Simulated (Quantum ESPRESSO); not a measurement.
# Collinear magnetic orders of MnSe with Quantum ESPRESSO

A self-consistent run ends on one state, which hangs on the start. Several orders of MnSe are started in Quantum ESPRESSO and their energies compared.

Main program and level: Quantum ESPRESSO 7.5; LDA; plane waves with GBRV 1.5 LDA potentials, no spin-orbit coupling.

The database entry behind the starting cell differs from later determinations by our own check (about 0.4 % short), so it need not match the best structure at ambient conditions.

### 1. The starting structure

The structure is cubic, space group Fm-3m (No. 225). The conventional cell has a = 5.440 Å, b = 5.440 Å, c = 5.440 Å, α = 90.00°, β = 90.00°, γ = 90.00°. Nearest to Mn lie 6 Se at 2.72 Å. Nearest to Se lie 6 Mn at 2.72 Å. Farther neighbours and most contacts between anions are not listed.

Coordinates:

```cif
data_structure
_symmetry_space_group_name_H-M 'Fm-3m'
_symmetry_Int_Tables_number 225
_cell_length_a 5.4400
_cell_length_b 5.4400
_cell_length_c 5.4400
_cell_angle_alpha 90.000
_cell_angle_beta 90.000
_cell_angle_gamma 90.000
_cell_volume 160.99
loop_
_atom_site_label
_atom_site_type_symbol
_atom_site_symmetry_multiplicity
_atom_site_Wyckoff_symbol
_atom_site_fract_x
_atom_site_fract_y
_atom_site_fract_z
_atom_site_occupancy
Mn1 Mn 4 a 0.00000 0.00000 0.00000 1
Se1 Se 4 b 0.50000 0.00000 0.00000 1
```

The cell comes from the Crystallography Open Database.

### 2. Start 1: ferro +

The signs are those of the starting moments on the seeded atoms, the atoms that are given a moment.

Contents of pw.in:

```
&CONTROL
  calculation = 'scf'
  prefix = 'pwscf'
  outdir = './tmp'
  pseudo_dir = './pseudo'
  disk_io = 'nowf'
/
&SYSTEM
  ibrav = 0
  celldm(1) = 8
  nat = 2
  ntyp = 2
  ecutwfc = 40
  ecutrho = 280
  nbnd = 19
  occupations = 'smearing'
  smearing = 'fd'
  degauss = 0.00367493
  nspin = 2
  starting_magnetization(1) = 0.3
  starting_magnetization(2) = 0
/
&ELECTRONS
  conv_thr = 4d-09
  electron_maxstep = 150
  mixing_beta = 0.3
/
ATOMIC_SPECIES
Mn     54.9380 mn_lda_v1.5.uspp.F.UPF
Se     78.9710 se_lda_v1.uspp.F.UPF
CELL_PARAMETERS alat
   0.0000000000000    0.6425068823728    0.6425068823728
   0.6425068823728    0.0000000000000    0.6425068823728
   0.6425068823728    0.6425068823728    0.0000000000000
ATOMIC_POSITIONS crystal
Mn      0.0000000000    0.0000000000    0.0000000000
Se      0.5000000000    0.5000000000    0.5000000000
K_POINTS automatic
6 6 6 0 0 0
```

Command:

```
$ OMP_NUM_THREADS=1 mpirun -n 4 pw.x -nk 4 -in pw.in > pw.out
```

The log of the run:

```text
Program PWSCF v.7.5 starts

     Message from routine setup:
     using ibrav=0 with symmetry is DISCOURAGED, use correct ibrav instead

     K-points division:     npool     =       4
     Subspace diagonalization in iterative solution of the eigenvalue problem:

     G-vector sticks info
     --------------------
     sticks:   dense  smooth     PW     G-vecs:    dense   smooth      PW
     Sum        1027     583    187                21595     9377    1639

     Using Slab Decomposition

     bravais-lattice index     =            0
     lattice parameter (alat)  =       8.0000  a.u.
     unit-cell volume          =     271.6022 (a.u.)^3
     number of atoms/cell      =            2
     number of atomic types    =            2
     number of electrons       =        21.00
     number of Kohn-Sham states=           19
     kinetic-energy cutoff     =      40.0000  Ry
     charge density cutoff     =     280.0000  Ry
     scf convergence threshold =      4.0E-09
     mixing beta               =       0.3000
     number of iterations used =            8  plain     mixing
     Exchange-correlation= SLA  PZ   NOGX NOGC
                           (   1   1   0   0   0   0   0)

     celldm(1)=   8.000000  celldm(2)=   0.000000  celldm(3)=   0.000000
     celldm(4)=   0.000000  celldm(5)=   0.000000  celldm(6)=   0.000000

     crystal axes: (cart. coord. in units of alat)
               a(1) = (   0.000000   0.642507   0.642507 )
               a(2) = (   0.642507   0.000000   0.642507 )
               a(3) = (   0.642507   0.642507   0.000000 )

     reciprocal axes: (cart. coord. in units 2 pi/alat)
               b(1) = ( -0.778202  0.778202  0.778202 )
               b(2) = (  0.778202 -0.778202  0.778202 )
               b(3) = (  0.778202  0.778202 -0.778202 )

     PseudoPot. # 1 for Mn read from file:
     mn_lda_v1.5.uspp.F.UPF
     Pseudo is Ultrasoft + core correction, Zval = 15.0
     Generated by new atomic code, or converted to UPF format
     Using radial grid of  859 points,  6 beta functions with:
                l(1) =   0
                l(2) =   0
                l(3) =   1
                l(4) =   1
                l(5) =   2
                l(6) =   2
     Q(r) pseudized with  8 coefficients,  rinner =    0.950   0.950   0.950
                                                       0.950   0.950

     PseudoPot. # 2 for Se read from file:
     se_lda_v1.uspp.F.UPF
     Pseudo is Ultrasoft + core correction, Zval =  6.0
     Generated by new atomic code, or converted to UPF format
     Using radial grid of  877 points,  6 beta functions with:
                l(1) =   0
                l(2) =   0
                l(3) =   1
                l(4) =   1
                l(5) =   2
                l(6) =   2
     Q(r) pseudized with  8 coefficients,  rinner =    1.300   1.300   1.300
                                                       1.300   1.300

     atomic species   valence    mass     pseudopotential
     Mn               15.00    54.93800     Mn( 1.00)
     Se                6.00    78.97100     Se( 1.00)

     Starting magnetic structure
     atomic species   magnetization
     Mn              0.300
     Se              0.000

     48 Sym. Ops., with inversion, found

   Cartesian axes

     site n.     atom                  positions (alat units)
         1        Mn     tau(   1) = (   0.0000000   0.0000000   0.0000000  )
         2        Se     tau(   2) = (   0.6425069   0.6425069   0.6425069  )

     number of k points=    16  Fermi-Dirac smearing, width (Ry)=  0.0037
                       cart. coord. in units 2pi/alat
        k(    1) = (   0.0000000   0.0000000   0.0000000), wk =   0.0046296
        k(    2) = (   0.1297003   0.1297003  -0.1297003), wk =   0.0370370
        k(    3) = (   0.2594006   0.2594006  -0.2594006), wk =   0.0370370
        k(    4) = (  -0.3891009  -0.3891009   0.3891009), wk =   0.0185185
        k(    5) = (   0.2594006   0.0000000  -0.0000000), wk =   0.0277778
        [... 11 further k-points ...]

     Dense  grid:    21595 G-vectors     FFT dimensions: (  40,  40,  40)

     Smooth grid:     9377 G-vectors     FFT dimensions: (  30,  30,  30)

     Check: negative core charge=   -0.000028
     Generating pointlists ...
     new r_m :   0.2650 (alat units)  2.1203 (a.u.) for type    1
     new r_m :   0.2650 (alat units)  2.1203 (a.u.) for type    2

     Initial potential from superposition of free atoms

     starting charge      20.4999, renormalised to      21.0000
     Starting wfcs are   17 randomized atomic wfcs +    2 random wfcs

     Self-consistent Calculation

     iteration #  1     ecut=    40.00 Ry     beta= 0.30
     Davidson diagonalization with overlap
     ethr =  1.00E-02,  avg # of iterations =  5.3

     total energy              =    -254.22451463 Ry
     estimated scf accuracy    <       0.62978740 Ry

     total magnetization       =     4.55 Bohr mag/cell
     absolute magnetization    =     4.55 Bohr mag/cell

     iteration #  2     ecut=    40.00 Ry     beta= 0.30
     Davidson diagonalization with overlap
     ethr =  3.00E-03,  avg # of iterations =  1.8

     total energy              =    -254.36772939 Ry
     estimated scf accuracy    <       0.06257628 Ry

     total magnetization       =     4.44 Bohr mag/cell
     absolute magnetization    =     4.44 Bohr mag/cell

     iteration #  3     ecut=    40.00 Ry     beta= 0.30
     Davidson diagonalization with overlap
     ethr =  2.98E-04,  avg # of iterations =  1.7

     total energy              =    -254.37957161 Ry
     estimated scf accuracy    <       0.00715850 Ry

     total magnetization       =     4.50 Bohr mag/cell
     absolute magnetization    =     4.50 Bohr mag/cell

     [... further iterations left out ...]

     iteration #  7     ecut=    40.00 Ry     beta= 0.30
     Davidson diagonalization with overlap
     ethr =  8.74E-08,  avg # of iterations =  2.0

     negative rho (up, down):  0.000E+00 2.045E-04

     total energy              =    -254.38061380 Ry
     estimated scf accuracy    <       0.00000074 Ry

     total magnetization       =     4.50 Bohr mag/cell
     absolute magnetization    =     4.50 Bohr mag/cell

     iteration #  8     ecut=    40.00 Ry     beta= 0.30
     Davidson diagonalization with overlap
     ethr =  3.53E-09,  avg # of iterations =  4.1

     negative rho (up, down):  0.000E+00 2.030E-04

     total energy              =    -254.38061419 Ry
     estimated scf accuracy    <       0.00000045 Ry

     total magnetization       =     4.50 Bohr mag/cell
     absolute magnetization    =     4.50 Bohr mag/cell

     iteration #  9     ecut=    40.00 Ry     beta= 0.30
     Davidson diagonalization with overlap
     ethr =  2.14E-09,  avg # of iterations =  1.6

     negative rho (up, down):  0.000E+00 2.029E-04

     total energy              =    -254.38061420 Ry
     estimated scf accuracy    <       0.00000010 Ry

     total magnetization       =     4.50 Bohr mag/cell
     absolute magnetization    =     4.50 Bohr mag/cell

     iteration # 10     ecut=    40.00 Ry     beta= 0.30
     Davidson diagonalization with overlap
     ethr =  4.88E-10,  avg # of iterations =  2.2

     negative rho (up, down):  0.000E+00 2.027E-04

     Magnetic moment per site  (integrated on atomic sphere of radius R)
     atom   1 (R=0.265)  charge= 13.3966  magn=  4.1011
     atom   2 (R=0.265)  charge=  4.3226  magn=  0.0850

     End of self-consistent calculation

     [... lines left out ...]
     the Fermi energy is     9.3519 ev

!    total energy              =    -254.38061422 Ry
     estimated scf accuracy    <          1.8E-09 Ry
     smearing contrib. (-TS)   =      -0.00061630 Ry
     internal energy E=F+TS    =    -254.37999792 Ry

     The total energy is F=E-TS. E is the sum of the following terms:
     one-electron contribution =    -140.75318814 Ry
     hartree contribution      =      77.47025840 Ry
     xc contribution           =     -55.61204860 Ry
     ewald contribution        =    -135.48501958 Ry

     total magnetization       =     4.50 Bohr mag/cell
     absolute magnetization    =     4.50 Bohr mag/cell

     convergence has been achieved in  10 iterations

=------------------------------------------------------------------------------=
   JOB DONE.
=------------------------------------------------------------------------------=
```

Run time: 4.1 s. Hardware: 4 MPI ranks of Arm Neoverse V2, shared host; peak memory 0.32 GiB; 16 s of CPU time.

Spin moment in the atom's sphere by atom:

| atom | spin moment in the atom's sphere (μB) |
| --- | --- |
| Mn1 | 4.10 |
| Se2 | 0.09 |

Read from the output:

- smearing term TS: 0.008385 eV
- magnetization: 4.496 μB
- absolute magnetization: 4.496 μB
- final state: ferromagnetic

Spin density in the ac plane of the conventional cell at fractional y = 0.000, with atoms of Mn and Se within 0.2 Å of it.

Ten even steps from '0' (0.0 e/Å³) to '9' (6.1 e/Å³), each cell a mean:
```
720000000000015
100000000000001
000000000000000
000000000000000
000000000000000
000000011000000
000000275100000
000000497100000
000000142000000
000000000000000
000000000000000
000000000000000
000000000000000
310000000000002
930000000000017
```
Columns run along a (5.4 Å), rows up along c (5.4 Å), edges of the conventional cell, whose origin can differ from the input's. Atoms in or near the plane, at fractional coordinates: Mn at (0.00, 0.00), Mn at (0.50, 0.50), Se at (0.50, 0.00), Se at (0.00, 0.50).

Valence density in the ac plane of the conventional cell at fractional y = 0.000, with atoms of Mn and Se within 0.2 Å of it. It is the smooth field of the valence electrons, not physical close to the nuclei.

Ten steps, logarithmic in the rise over the least value, from '0' (0 e/Å³) to '9' (16 e/Å³), each cell a mean:
```
983123232321269
641012333321136
210001222210012
110000111100011
221000122100122
332101465311233
323213899521232
523214899621233
233112688411232
332001243100123
211000111000012
110000122100001
421012333210013
862113322321148
984123253321269
```
Columns run along a (5.4 Å), rows up along c (5.4 Å), edges of the conventional cell, whose origin can differ from the input's. Atoms in or near the plane, at fractional coordinates: Mn at (0.00, 0.00), Mn at (0.50, 0.50), Se at (0.50, 0.00), Se at (0.00, 0.50).

(Continued in part 2 of 2.)

[Logs and program files are shortened in this print: banners, set-up blocks, solver, clock and traceback lines can be left out without a mark of their own.]

[Logs are printed without paths, hosts, clocks, repeated set-up lines and the standing remarks that a program may print on its own settings, such as how far it seeks lower states.]

[Hosts, paths, dates, database ids (printed as entryN), source tags and the programs' standing remarks are cut or masked in the printed files.]

[Where a cell is said to come from a database of computed structures, the database is the Materials Project.]
